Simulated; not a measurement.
## Cl-terminated Sn(111) slab, 1 bilayer: from the cell to its phonons

The cell of Cl-terminated Sn(111) slab, 1 bilayer is at rest. What are its phonons? After the zone centre comes a 3×3×1 q mesh on a 12×12×1 k mesh.

Method: DFT PBEsol, scalar-relativistic, plane waves, PAW; PAW set soft_1.

## Step 1: The structure

The cell holds 4 atoms: 2 Cl and 2 Sn. Cell: a = 4.831 Å, b = 4.831 Å, c = 35.154 Å, α = 90.0°, β = 90.0°, γ = 120.0°. Vacuum lies along c.

As a file:

```cif
data_structure
_symmetry_space_group_name_H-M 'P 1'
_symmetry_Int_Tables_number 1
_cell_length_a 4.8313
_cell_length_b 4.8313
_cell_length_c 35.1535
_cell_angle_alpha 90.000
_cell_angle_beta 90.000
_cell_angle_gamma 120.000
_cell_volume 710.60
loop_
_atom_site_label
_atom_site_type_symbol
_atom_site_fract_x
_atom_site_fract_y
_atom_site_fract_z
_atom_site_occupancy
Cl1 Cl 0.00000 0.00000 0.18917 1
Cl2 Cl 0.33333 0.66667 0.34212 1
Sn3 Sn 0.00000 0.00000 0.25608 1
Sn4 Sn 0.33333 0.66667 0.27521 1
```

## Step 2: Zone-centre response

The cell comes from relaxations at this level that are not shown. The zone centre comes first: it holds the modes that light can see, as far as symmetry allows. No field response is asked, since the mesh shows no gap.

The input, input.yaml:

```yaml
crystal:
  lattice:
    - [4.8312832055, 0.0, 0.0]
    - [-2.4156416027, 4.1840139888, 0.0]
    - [0.0, 0.0, 35.153521618]
  atoms:
    - { symbol: Cl, position: [0.0, 0.0, 0.189172398] }
    - { symbol: Cl, position: [0.3333333333, 0.6666666667, 0.3421186119] }
    - { symbol: Sn, position: [0.0, 0.0, 0.2560806186] }
    - { symbol: Sn, position: [0.3333333333, 0.6666666667, 0.2752103912] }
  periodic: [true, true, false]
kpoints:
  mp_grid: { grid: [12, 12, 1] }
hamiltonian:
  xc: pbesol
  pseudopotentials: { kind: paw, paw: { folder: soft_1 }, xc_functional: pbe }
scf:
  occupations: { method: methfessel_paxton, width: 0.2 }
output:
  eigenvalues: true
phonons:
  method: dfpt
```

Launch:

```
dft run input.yaml --threads 4 --pin off --max-ram 16384MiB --backend cpu --events-out ev --progress --plain --runs-dir out
```

Numbers of over 12 decimals in the logs are rounded to 6 here.

The program printed:

```text
Warning: crystal.symmetry: narrowed to the stabiliser of the run's FFT grids — unitary ops 12 → 6. A phonons.method: dfpt run fills in the rows of the dynamical matrix that it does not solve by its symmetry operations, which is exact only for operations that map its FFT grids onto themselves: filled in by any other, the frequencies could depend on the order in which like atoms are typed, or, by more than the grids' own error, on where the crystal sits among the grids' points. Excluded: 6 operations. The run can therefore solve more perturbations, solve them on more k-points, or both, and cost more. [rest of the remark cut]
Engine: dft, x86_64-unknown-linux-gnu
Pseudopotentials: kind: paw
Pseudopotential: Cl, paw, valence charge 7, recommended cutoff 420 eV (normal), soft_1/Cl.paw
Pseudopotential: Sn, paw, valence charge 14, recommended cutoff 420 eV (normal), soft_1/Sn.paw
Functional definition: PBEsol
  exchange = pbesol_x
  correlation = pbesol_c
Crystal: 4 atoms, lattice volume = 710.599 Å³
Basis set: ecut = 420 eV, 13713 PW (Γ), exchange–correlation on 72×72×480 points (8 copies of the dense FFT grid, shifted against one another)
Bands: 26, of which v1, the nominal top of the filled ones, is band 21 counted from 1 (20 counted from 0)
Symmetry: 12 space group operations
k-points: 43 of 144 (irreducible under 2 space group operations, time reversal used)
Non-local potential: Cl, projectors of the file, l = 0: 2, l = 1: 2, l = 2: 1
Non-local potential: Sn, projectors of the file, l = 0: 2, l = 1: 2, l = 2: 2, l = 3: 1
PAW form: soft (Blöchl's): semilocal exchange-correlation on the pseudo side does not see the compensation charge
PAW frozen core: Cl, regenerated for the run's functional, and the local potential with it (the file was generated under x = pbe(κ = 0.804, μ = 0.219515), c = pbe(β = 0.066725))
PAW frozen core: Sn, regenerated for the run's functional, and the local potential with it (the file was generated under x = pbe(κ = 0.804, μ = 0.219515), c = pbe(β = 0.066725))
PAW one-centre angular grid: Cl, 110 points (default); XC on 64 Gauss nodes
PAW one-centre angular grid: Sn, 590 points (default); XC on 64 Gauss nodes
Initial density: superposition of atomic densities (neutral atoms: chi_scale 0, normalization atom)
Initial wavefunctions: pseudopotential atomic-orbital guess
Functional: x = pbesol(κ = 0.804, μ = 0.123457), c = pbesol(β = 0.046)
SCF iter   1: F=—  HF=-14023.983473 eV  |F-HF|=—  |Δ(HF+E_count)|=         —  Δρ=1.18e-2  dr2=2.05e0  ethr=3.10e-3  ⟨swp⟩=11.3  Hψ=7829  notcnv=0
preconditioner: auto → LDOS  [insulator: Δε(μ)=0.724 eV  Ē_g=7.781 eV  σ=0.200 eV  W_gap=0.60  n_scr=72 (ndim 8)  ℏωp=5.9 eV  f_vac=0.768  D(μ)=0.26/eV (n_scr^D=2)  ε∞_Penn≈1.6  β→1.0]
SCF iter   2: F=—  HF=-14024.748526 eV  |F-HF|=—  |Δ(HF+E_count)|=   7.65e-1  S|Δr|=    0.00e0  Δρ=1.71e-2  dr2=6.07e0  ethr=3.10e-3  ⟨swp⟩=6.2  Hψ=3699  notcnv=0  defer=40  recentre
SCF iter   3: F=—  HF=-14023.476830 eV  |F-HF|=—  |Δ(HF+E_count)|=    1.27e0  S|Δr|=    0.00e0  Δρ=4.02e-3  dr2=2.67e-1  ethr=3.10e-3  ⟨swp⟩=5.1  Hψ=3404  notcnv=0  defer=16
SCF iter   4: F=—  HF=-14023.418247 eV  |F-HF|=—  |Δ(HF+E_count)|=   5.86e-2  S|Δr|=    0.00e0  Δρ=6.79e-4  dr2=5.35e-3  ethr=6.35e-4  ⟨swp⟩=2.4  Hψ=1939  notcnv=0  defer=34
SCF iter   5: F=—  HF=-14023.416153 eV  |F-HF|=—  |Δ(HF+E_count)|=   2.09e-3  S|Δr|=    0.00e0  Δρ=1.27e-4  dr2=1.75e-4  ethr=1.27e-5  ⟨swp⟩=3.7  Hψ=2614  notcnv=0  defer=34
SCF iter   6: F=—  HF=-14023.416171 eV  |F-HF|=—  |Δ(HF+E_count)|=   1.84e-5  S|Δr|=    0.00e0  Δρ=4.30e-5  dr2=8.61e-6  ethr=4.18e-7  ⟨swp⟩=3.5  Hψ=2516  notcnv=0  defer=34
SCF iter   7: F=—  HF=-14023.416188 eV  |F-HF|=—  |Δ(HF+E_count)|=   1.67e-5  S|Δr|=    0.00e0  Δρ=6.92e-6  dr2=7.33e-7  ethr=2.05e-8  ⟨swp⟩=3.3  Hψ=2421  notcnv=0  defer=34
SCF iter   8: F=—  HF=-14023.416163 eV  |F-HF|=—  |Δ(HF+E_count)|=   2.46e-5  S|Δr|=    0.00e0  Δρ=1.72e-6  dr2=1.01e-8  ethr=1.74e-9  ⟨swp⟩=3.7  Hψ=2495  notcnv=0  defer=37
SCF iter   9: F=—  HF=-14023.416164 eV  |F-HF|=—  |Δ(HF+E_count)|=   1.42e-7  S|Δr|=    0.00e0  Δρ=2.53e-7  dr2=2.43e-10  ethr=2.40e-11  ⟨swp⟩=3.2  Hψ=2454  notcnv=0  defer=37
SCF iter  10: F=—  HF=-14023.416164 eV  |F-HF|=—  |Δ(HF+E_count)|=   6.14e-9  S|Δr|=    0.00e0  Δρ=5.46e-8  dr2=1.97e-11  ethr=1.00e-12  ⟨swp⟩=3.5  Hψ=2480  notcnv=0  defer=37
SCF iter  11: F=-14023.416164 eV  HF=-14023.416164 eV  |F-HF|=2.98e-10  |Δ(HF+E_count)|=  1.06e-10  S|Δr|=    0.00e0  Δρ=1.35e-8  dr2=1.06e-12  ethr=1.00e-12  ⟨swp⟩=25.1  Hψ=9221  notcnv=0
SCF 1 converged in 11 iterations: F = -14023.416164 eV  dr2 = 1.06e-12
  greatest PAW one-centre occupation: 0.991 electrons in one spin orbital (limit 2), on the Sn atom at site 3 (counted from 0), in its partial waves of l = 2
DFPT response loops at Γ: preconditioner auto → none (partly filled bands, converged f_vac=0.773); β = 0.50; Broyden in place of MSR1
SCF converged after 11 iterations
Stability not checked: this state was not tested for a lower state beside it, because cold or Methfessel-Paxton smearing, or corrected tetrahedra, fill the levels in a way that the test cannot read (fill_not_monotonic; see scf.lower_state_search)
Free energy (F): -14023.416164 eV
Harris-Foulkes:  -14023.416164 eV  (|F-HF|=2.98e-10)
Internal energy: -14023.416702 eV  (E = F + TS)
E sigma→0 (E₀):  -14023.416298 eV
Entropy (-TS):   0.000539 eV (0.135 meV/atom)
Fermi energy:    -6.323340 eV
Step filling:    the computed levels leave a gap of 0.0000 eV = 0.0 smearing widths at the electron count; against every level under it full and every level over it empty, smearing changes F+E_penalty+E_count by -0.153 meV and its σ→0 estimate by -0.287 meV
--- Per-component energies (eV) ---
  E_band       = -810.378513
  E_kinetic    = 639.449170
  E_local      = -58175.540202  (includes V_loc(G=0)·N_el)
  E_nonlocal   = 357.492019
  E_hartree    = 28706.265387
  E_xc         = -459.731165
  E_vxc        = -389.488951  (∫ρ·V_xc dr)
  E_paw        = -9875.903578  (= ΣΔE_a)
  E_vpaw       = -654.822143  (= ΣTr[D̂ρ^β])
  E_aug_tail   = 0.000794  (compensation charges beyond the density's cutoff)
  E_ewald      = 24783.824328
  E_core_change = 0.726543  (= ΣΔE_core)
  E_smearing   = 0.000539  (= −TS)
  E_closure    = -0.000000  (closes the sum)
  Σ components = -14023.416164   (vs F -14023.416164, Δ=0.00e0)
--- Band table (eV; the first three rows and the last of 43) ---
  k-point 0: bands = [... 17 lower, -8.5237, -8.5237, -6.7843, -6.3507, -6.3507, -4.4376, -3.1033, -3.1033, ... 1 higher]
  k-point 1: bands = [... 17 lower, -8.5358, -8.5261, -7.3326, -6.4355, -5.7326, -4.3878, -3.1315, -2.9048, ... 1 higher]
  k-point 2: bands = [... 17 lower, -8.5680, -8.5340, -7.8363, -6.6298, -5.1376, -4.2488, -2.9752, -2.3806, ... 1 higher]
  k-point 42: bands = [... 17 lower, -8.6950, -8.5593, -8.3995, -7.5683, -3.4552, -3.1433, -2.5142, -1.9425, ... 1 higher]
--- Phonons (Γ-DFPT): 8 representative perturbations + reference, on 43 of 144 k-points (Σ response iterations 41) ---
  ASR residual: 3.672e-5 → 0.000e0 eV/Å²; symmetrization residual: 9.814e-6 eV/Å²
  The last average, over the group as it would stand without the narrowing to the FFT grids, took up to 2.991e-6 eV/Å² of the zone centre's force constants
  ASR residual per site (eV/Å²): 3.62e-5 3.67e-5 6.23e-6 1.26e-5
  Γ frequencies (cm⁻¹): 0.00 0.00 0.00 30.56 30.56 54.61 54.61 100.61 180.76 180.76 357.35 370.05
  non-analytic LO–TO correction: not included (Born effective charges unavailable; polar crystals: no LO–TO splitting at Γ)
```

Elapsed: 1.9 min, on 4 threads of Intel Xeon 6975P-C (Granite Rapids), shared host; peak memory 3.1 GiB; 7.1 min of CPU time.

This step gave:

```
gap on the k-mesh                                       : 0 eV
sum-rule residual before enforcement                    : 3.67e-5 eV/Å²
point group                                             : -3m
area per atom                                           : 5.054 Å²
highest optical mode at the zone centre (no LO-TO term) : 370.1 cm⁻¹
lowest optical zone-centre mode                         : 30.56 cm⁻¹
```

Patterns of degenerate modes are one choice out of their space. The modes at Γ (shares of kinetic energy by element, %):

| mode | frequency (cm⁻¹) | symmetry | Cl % | Sn % |
| --- | --- | --- | --- | --- |
| 1 | 0.0 | acoustic | 23 | 77 |
| 2 | 0.0 | acoustic | 23 | 77 |
| 3 | 0.0 | acoustic | 23 | 77 |
| 4 | 30.6 | Eu | 77 | 23 |
| 5 | 30.6 | Eu | 77 | 23 |
| 6 | 54.6 | Eg | 99 | 1 |
| 7 | 54.6 | Eg | 99 | 1 |
| 8 | 100.6 | A1g | 22 | 78 |
| 9 | 180.8 | Eg | 1 | 99 |
| 10 | 180.8 | Eg | 1 | 99 |
| 11 | 357.4 | A1g | 78 | 22 |
| 12 | 370.1 | A2u | 77 | 23 |

Displacements in mode 5 (30.6 cm⁻¹), the largest set to 1:
```
Cl1  1.00 -0.01  0.00
Cl2  1.00 -0.01  0.00
Sn3 -0.30  0.00  0.00
Sn4 -0.30  0.00  0.00
```

Displacements in mode 8 (100.6 cm⁻¹), the largest set to 1:
```
Cl1  0.00  0.00  0.96
Cl2  0.00  0.00 -0.96
Sn3  0.00  0.00  1.00
Sn4  0.00  0.00 -1.00
```

Before it was imposed, the acoustic sum rule was missed by 3.7e-5 eV/Å². Small misses are needed for a sound result but don't prove that mesh and cutoff are converged. The lowest optical mode is real, 30.6 cm⁻¹.

[end of part 1 of 2]

[Logs are printed without paths, hosts, clocks, repeated set-up lines and the standing remarks that a program may print on its own settings, such as how far it seeks lower states.]

[Hosts, paths, dates, database ids (printed as entryN), source tags and the programs' standing remarks are cut or masked in the printed files.]
